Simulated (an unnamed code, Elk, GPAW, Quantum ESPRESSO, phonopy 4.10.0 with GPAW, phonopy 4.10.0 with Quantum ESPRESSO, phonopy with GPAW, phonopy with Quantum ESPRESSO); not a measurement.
## Na3Li (Fm-3m): frozen phonons in the unit cell

Wanted: relaxed cell and Γ modes of Na3Li (Fm-3m), from more than one program.

Main program and level: Quantum ESPRESSO 7.5; DFT PBE, scalar-relativistic, plane waves, JTH PAW pseudopotentials (first level).

Most raw output is cut from this account.

The structure was built from a prototype and need not be the compound's stable phase.

**1. The starting structure**

Symmetry: Fm-3m, No. 225, cubic system. Conventional cell: a = 7.973 Å, b = 7.973 Å, c = 7.973 Å, α = 90.00°, β = 90.00°, γ = 90.00°. Li has 8 Na at 3.45 Å nearest. Nearest to Na lie 8 Na at 3.45 Å. Nearest to Na lie 4 Na at 3.45 Å and 4 Li at 3.45 Å. Farther neighbours are not listed.

**2. A first look**

A cheap run with smearing and empty bands tells whether the crystal has a gap, which sets the smearing width and the k meshes later on.

This step: DFT PBE, scalar-relativistic, plane waves, PAW; PAW set soft_1 (unnamed code).

The input, input.yaml:

```yaml
crystal:
  lattice:
    - [-3.98662197, 0.0, 3.98662197]
    - [0.0, 3.98662197, 3.98662197]
    - [-3.98662197, 3.98662197, 0.0]
  atoms:
    - { symbol: Li, position: [0.0, 0.0, 0.0] }
    - { symbol: Na, position: [0.5, 0.5, 0.5] }
    - { symbol: Na, position: [0.75, 0.75, 0.75] }
    - { symbol: Na, position: [0.25, 0.25, 0.25] }
kpoints:
  mp_grid: { grid: [4, 4, 4] }
hamiltonian:
  xc: pbe
  pseudopotentials: { kind: paw, paw: { folder: soft_1 } }
scf:
  occupations: { method: gaussian, width: 0.1 }
output:
  forces: true
  stress: true
  eigenvalues: true
```

Run with:

```console
dft run input.yaml --threads 2 --pin off --max-ram 5120MiB --backend cpu --events-out ev --progress --plain --runs-dir out
```

Run time: 1.8 s. Hardware: 2 threads of AMD EPYC 7B13 (Zen 3), shared host; peak memory 0.38 GiB.

Numbers from this step:

* pressure: 0.3145 GPa
* volume per atom: 31.68 Å³
* gap on the k-mesh: 0 eV

No gap opens on this mesh, so smearing is kept; the start stands at 0.31 GPa.

**3. The level's own cell, Quantum ESPRESSO PBE**

A level has its own equilibrium cell, which is sought here; levels that aren't relaxed below take the first one's cell. Plane waves with JTH PAW potentials: the basis doesn't move with the atoms and converges with the cutoff.

This step: DFT PBE, scalar-relativistic, plane waves, JTH PAW pseudopotentials (Quantum ESPRESSO 7.5).

The input, relax.py:

```python
import os
import numpy as np
from ase.io import read, write
from ase.calculators.espresso import Espresso, EspressoProfile
from ase.constraints import FixSymmetry
from ase.optimize import BFGS
from ase.filters import FrechetCellFilter

def calculator(label):
    return Espresso(profile=EspressoProfile(command='mpirun -n 2 pw.x -nk 2', pseudo_dir=os.path.abspath('pseudo')), directory=label,
                    pseudopotentials={'Li': 'Li.upf', 'Na': 'Na.upf'}, kpts=(10, 10, 10),
                    input_data=dict(ecutwfc=68.0, ecutrho=340.0, occupations='smearing', smearing='fd', degauss=0.00735, conv_thr=1e-10,
                                    mixing_beta=0.7, electron_maxstep=200, tprnfor=True, tstress=True))

atoms = read('POSCAR')
atoms.set_constraint(FixSymmetry(atoms, symprec=1e-3))
atoms.calc = calculator('relax')
opt = BFGS(FrechetCellFilter(atoms), trajectory='relax.traj')
if not opt.run(fmax=0.002, steps=80):
    raise RuntimeError('relaxation not converged')
print('cell', atoms.cell.cellpar().round(4), 'volume per atom', round(atoms.get_volume() / len(atoms), 4))
```

The input, POSCAR:

```
Li Na
 1.0000000000000000
    -3.9866219699999998    0.0000000000000000    3.9866219699999998
     0.0000000000000000    3.9866219699999998    3.9866219699999998
    -3.9866219699999998    3.9866219699999998    0.0000000000000000
 Li  Na 
   1   3
Direct
 -0.0000000000000000  0.0000000000000000 -0.0000000000000000
  0.5000000000000000  0.5000000000000000  0.5000000000000000
  0.7500000000000000  0.7500000000000000  0.7500000000000000
  0.2500000000000000  0.2500000000000000  0.2500000000000000
```

Run with:

```console
python relax.py
```

The steps of the relaxation:

```tsv
step	energy less that of the first step (eV)	volume (Å³)
1	0.0000	126.72
2	-0.0002	126.81
3	-0.0053	131.29
```

```tsv
conventional cell, symmetrised	before	after	change
a (Å)	7.973	8.068	+1.2 %
b (Å)	7.973	8.068	+1.2 %
c (Å)	7.973	8.068	+1.2 %
volume (Å³/atom)	31.68	32.82	+3.6 %
```

The relaxed structure:

```
Li Na
1.0
    -4.03396    0.00000    4.03396
     0.00000    4.03396    4.03396
    -4.03396    4.03396    0.00000
Li Na
1 3
Direct
  0.00000 0.00000 0.00000
  0.50000 0.50000 0.50000
  0.75000 0.75000 0.75000
  0.25000 0.25000 0.25000
```

Numbers from this step:

| Property | Result |
| --- | --- |
| volume per atom | 32.82 Å³ |

The cutoff is raised for this step, since the stress converges more slowly than the forces and a low one would shrink the cell.

**4. Forces on displaced atoms, Quantum ESPRESSO PBE (own cell)**

At the zone centre all cells move alike, so single atoms of the unit cell are moved, by 0.01 Å along the few directions that symmetry leaves unlike.

The input, forces.py:

```python
import os
import numpy as np
from ase.io import read, write
from ase.calculators.espresso import Espresso, EspressoProfile
from glob import glob

def calculator(label):
    return Espresso(profile=EspressoProfile(command='mpirun -n 2 pw.x -nk 2', pseudo_dir=os.path.abspath('pseudo')), directory=label,
                    pseudopotentials={'Li': 'Li.upf', 'Na': 'Na.upf'}, kpts=(10, 10, 10),
                    input_data=dict(ecutwfc=50.0, ecutrho=250.0, occupations='smearing', smearing='fd', degauss=0.00735, conv_thr=1e-10,
                                    mixing_beta=0.7, electron_maxstep=200, tprnfor=True, tstress=False))

forces = []
for name in sorted(glob('POSCAR-*')):
    atoms = read(name, format='vasp')
    atoms.calc = calculator(name.replace('POSCAR', 'disp'))
    forces.append(atoms.get_forces())
    print(name, 'energy', round(atoms.get_potential_energy(), 6), 'eV  largest force', round(float(abs(forces[-1]).max()), 5), 'eV/A', flush=True)
np.save('forces.npy', np.array(forces))
```

The input, POSCAR:

```
Li Na
 1.0000000000000000
    -4.0339640000000010    0.0000000000000000    4.0339640000000001
     0.0000000000000000    4.0339640000000010    4.0339639999999992
    -4.0339640000000010    4.0339640000000019    0.0000000000000000
 Li  Na 
   1   3
Direct
 -0.0000000000000000  0.0000000000000000 -0.0000000000000000
  0.5000000000000001  0.5000000000000000  0.4999999999999999
  0.7500000000000000  0.7500000000000000  0.7500000000000000
  0.2500000000000001  0.2500000000000000  0.2499999999999999
```

The input, displace.py:

```python
import phonopy
from phonopy.interface.calculator import read_crystal_structure, write_supercells_with_displacements

cell, info = read_crystal_structure('POSCAR', interface_mode='vasp')
ph = phonopy.Phonopy(cell, supercell_matrix=[1, 1, 1], primitive_matrix='P')
ph.generate_displacements(distance=0.01)
write_supercells_with_displacements('vasp', ph.supercell, ph.supercells_with_displacements)
ph.save('phonopy_disp.yaml')
print(len(ph.supercells_with_displacements), 'displaced supercells of', len(ph.supercell), 'atoms')
```

Run with:

```console
python displace.py
python forces.py
```

The largest force components lie between 0.0047 and 0.0062 eV/Å; forces this small want a tight SCF. The forces are taken at 50 Ry, well under the cutoff of the relaxation, so they carry a larger basis error.

**5. From forces to phonons, Quantum ESPRESSO PBE (own cell)**

Forces over shifts give the constants, symmetry fills in the rest, and the drift of the forces is removed so that the acoustic modes vanish at Γ.

The input, phonons.py:

```python
import numpy as np
import phonopy

ph = phonopy.load('phonopy_disp.yaml', produce_fc=False, is_nac=False)
f = np.load('forces.npy')
ph.forces = f - f.mean(axis=1, keepdims=True)
ph.produce_force_constants()
ph.symmetrize_force_constants()
ph.run_qpoints([[0, 0, 0]])
print('THz', np.round(ph.qpoints.frequencies[0], 3))
ph.set_irreps([0, 0, 0], degeneracy_tolerance=0.05)
ph.show_irreps()
```

Run with:

```console
python phonons.py
```

Numbers from this step:

* highest optical zone-centre mode (no LO-TO term): 176.2 cm⁻¹
* lowest optical zone-centre mode: 110.6 cm⁻¹

No LO-TO term; unit eigenvectors of the mass-weighted matrix. Modes at Γ, with each element's share of the kinetic energy:

```tsv
mode	frequency (cm⁻¹)	symmetry	Li %	Na %
1	0.0	T1u	9	91
2	0.0	T1u	9	91
3	0.0	T1u	9	91
4	110.6	T2g	0	100
5	110.6	T2g	0	100
6	110.6	T2g	0	100
7	116.2	T1u	11	89
8	116.2	T1u	11	89
9	116.2	T1u	11	89
10	176.2	T1u	80	20
11	176.2	T1u	80	20
12	176.2	T1u	80	20
```

Displacements in mode 4 (110.6 cm⁻¹), the largest set to 1:
```
Li1  0.00  0.00  0.00
Na2  0.00  0.00  0.00
Na3  0.36 -0.17 -1.00
Na4 -0.36  0.17  1.00
```

Displacements in mode 12 (176.2 cm⁻¹), the largest set to 1:
```
Li1  0.00 -0.09  1.00
Na2  0.00 -0.01  0.07
Na3  0.00  0.02 -0.19
Na4  0.00  0.02 -0.19
```

The lowest optical mode at Γ lies at 111 cm⁻¹.

**6. Displaced cells, GPAW PBE**

Plane waves don't move with the atoms and converge with the cutoff; the PAW setups add fixed atomic parts.

This step: DFT PBE, scalar-relativistic, plane waves, GPAW PAW setups (GPAW 26.7.0).

The input, forces.py:

```python
import os
import numpy as np
from ase.io import read, write
from gpaw import GPAW, PW, FermiDirac
from glob import glob
from ase.parallel import parprint, world

def calculator(label):
    return GPAW(mode=PW(650), xc='PBE', kpts={'size': (10, 10, 10), 'gamma': True}, occupations=FermiDirac(0.1),
                convergence={'forces': 1e-4, 'density': 1e-7}, maxiter=200, txt=label + '.txt')

forces = []
for name in sorted(glob('POSCAR-*')):
    atoms = read(name, format='vasp')
    atoms.calc = calculator(name.replace('POSCAR', 'disp'))
    forces.append(atoms.get_forces())
    parprint(name, 'energy', round(atoms.get_potential_energy(), 6), 'eV  largest force', round(float(abs(forces[-1]).max()), 5), 'eV/A', flush=True)
if world.rank == 0:
    np.save('forces.npy', np.array(forces))
```

POSCAR is that of step 4.

displace.py is that of step 4.

Run with:

```console
python displace.py
mpirun -n 2 gpaw python forces.py
```

Numbers from this step:

- net force left over, by displaced cell: 0, 0, 0 eV/Å

The largest force components lie between 0.0047 and 0.0063 eV/Å; forces this small want a tight SCF.

**7. Force constants by phonopy, GPAW PBE**

phonons.py is that of step 5.

Run with:

```console
python phonons.py
```

Numbers from this step:

```yaml
lowest_optical_zone_centre_mode: 111.3 cm⁻¹
```

No LO-TO term; unit eigenvectors of the mass-weighted matrix. The modes at Γ (shares of kinetic energy by element, %):

```tsv
mode	frequency (cm⁻¹)	symmetry	Li %	Na %
1	0.0	T1u	9	91
2	0.0	T1u	9	91
3	0.0	T1u	9	91
4	111.3	T2g	0	100
5	111.3	T2g	0	100
6	111.3	T2g	0	100
7	120.3	T1u	12	88
8	120.3	T1u	12	88
9	120.3	T1u	12	88
10	176.2	T1u	79	21
11	176.2	T1u	79	21
12	176.2	T1u	79	21
```

The highest optical mode goes from 176.2 cm⁻¹ in the first level to 176.2 cm⁻¹ in the same cell.

**8. The two compared: Quantum ESPRESSO PBE JTH PAW 50 (own cell) and GPAW PBE 650**

Both runs label their modes, so like is set beside like.

Worked out from the results:

| Property | Result |
| --- | --- |
| root-mean-square difference | 2.37 cm⁻¹ |
| largest difference | 4.04 cm⁻¹ |

Optical modes, paired by symmetry label. Frequencies side by side, by row:

```tsv
q (reciprocal lattice)	mode	Quantum ESPRESSO PBE JTH PAW 50 (own cell) (cm⁻¹)	GPAW PBE 650 (cm⁻¹)
0 0 0	4	110.6	111.3
0 0 0	5	110.6	111.3
0 0 0	6	110.6	111.3
0 0 0	7	116.2	120.3
0 0 0	8	116.2	120.3
0 0 0	9	116.2	120.3
0 0 0	10	176.2	176.2
0 0 0	11	176.2	176.2
0 0 0	12	176.2	176.2
```

The largest difference on the solved modes is 4.0 cm⁻¹, 2.3 % of the first level's highest frequency, on a mode that goes from 116 to 120 cm⁻¹.

**9. Displaced cells, Elk PBE**

An all-electron basis needs no pseudopotential; its forces carry a basis error. Each shift is made both ways, which removes forces left at rest.

This step: DFT PBE, all-electron LAPW, scalar-relativistic valence (Elk 11.2.3 (patched)).

The input, forces.py:

```python
import os
import numpy as np
from ase.io import read, write
from ase.calculators.elk import ELK, ElkProfile
from glob import glob

def calculator(label):
    return ELK(profile=ElkProfile(command='elk', sppath=os.path.abspath('species') + '/'), directory=label, tasks=[0], xctype=20, ngridk=np.array((10, 10, 10)),
               rgkmax=7.0, gmaxvr=14.0, lmaxo=8, lmaxapw=10, stype=3, swidth=0.00367, epspot=1e-8, epsengy=1e-6, maxscl=200, mixtype=3, nempty=6)

forces = []
for name in sorted(glob('POSCAR-*')):
    atoms = read(name, format='vasp')
    atoms.calc = calculator(name.replace('POSCAR', 'disp'))
    forces.append(atoms.get_forces())
    print(name, 'energy', round(atoms.get_potential_energy(), 6), 'eV  largest force', round(float(abs(forces[-1]).max()), 5), 'eV/A', flush=True)
np.save('forces.npy', np.array(forces))
```

POSCAR is that of step 6.

displace.py: that of step 6 with these lines changed.

```diff
@@ -5,3 +5,3 @@
 ph = phonopy.Phonopy(cell, supercell_matrix=[1, 1, 1], primitive_matrix='P')
-ph.generate_displacements(distance=0.01)
+ph.generate_displacements(distance=0.03, is_plusminus=True)
 write_supercells_with_displacements('vasp', ph.supercell, ph.supercells_with_displacements)
```

Run with:

```console
python displace.py
OMP_NUM_THREADS=2 python forces.py
```

The run was cut off at its time limit.

The time allotted to this level ran out, so this level gives no phonons.

**10. All levels side by side**

Results are set side by side.

Optical modes at the zone centre, no LO-TO term. Levels:

```tsv
level	volume (Å³/atom)	highest (cm⁻¹)	median (cm⁻¹)	lowest optical (cm⁻¹)	imaginary modes
Quantum ESPRESSO PBE JTH PAW 50 (own cell)	32.82	176.2	116.2	110.6	0
GPAW PBE 650	32.82	176.2	120.3	111.3	0
```

The highest mode spans 176.2 to 176.2 cm⁻¹ over the rows.

**11. What came out**

| Item | Value |
| --- | --- |
| space group after relaxation | Fm-3m |
| highest and lowest optical mode, Quantum ESPRESSO PBE JTH PAW 50 (own cell) | 176 and 111 cm⁻¹ |
| highest and lowest optical mode, GPAW PBE 650 | 176 and 111 cm⁻¹ |
| highest optical zone-centre mode (no LO-TO term) (first level) | 176.2 cm⁻¹ |

With Quantum ESPRESSO PBE the optical modes of Na3Li at the zone centre run from 111 to 176 cm⁻¹, so it is stable at Γ. In the first level's cell, GPAW PBE 650 misses Quantum ESPRESSO PBE JTH PAW 50 by 1.3 % of its highest frequency (root mean square). No phonons were obtained from Elk PBE. No row of the table has an imaginary mode at the zone centre; other wavevectors were not solved. These are harmonic frequencies at zero temperature: anharmonic shifts and linewidths and thermal expansion are left out. In a metal the frequencies hang on the k mesh and the smearing, most of all near Kohn anomalies. The structure is a hypothetical one, built on a prototype. The electrons are smeared by 0.1 eV in the forces, which acts like an electron temperature; in a metal or semimetal, modes can move by several per cent with it and with the k mesh.

[Host names and launcher messages were left out of these logs when they were recorded.]

[Logs are printed without paths, hosts, clocks, repeated set-up lines and the standing remarks that a program may print on its own settings, such as how far it seeks lower states.]

[Hosts, paths, dates, database ids (printed as entryN), source tags and the programs' standing remarks are cut or masked in the printed files.]
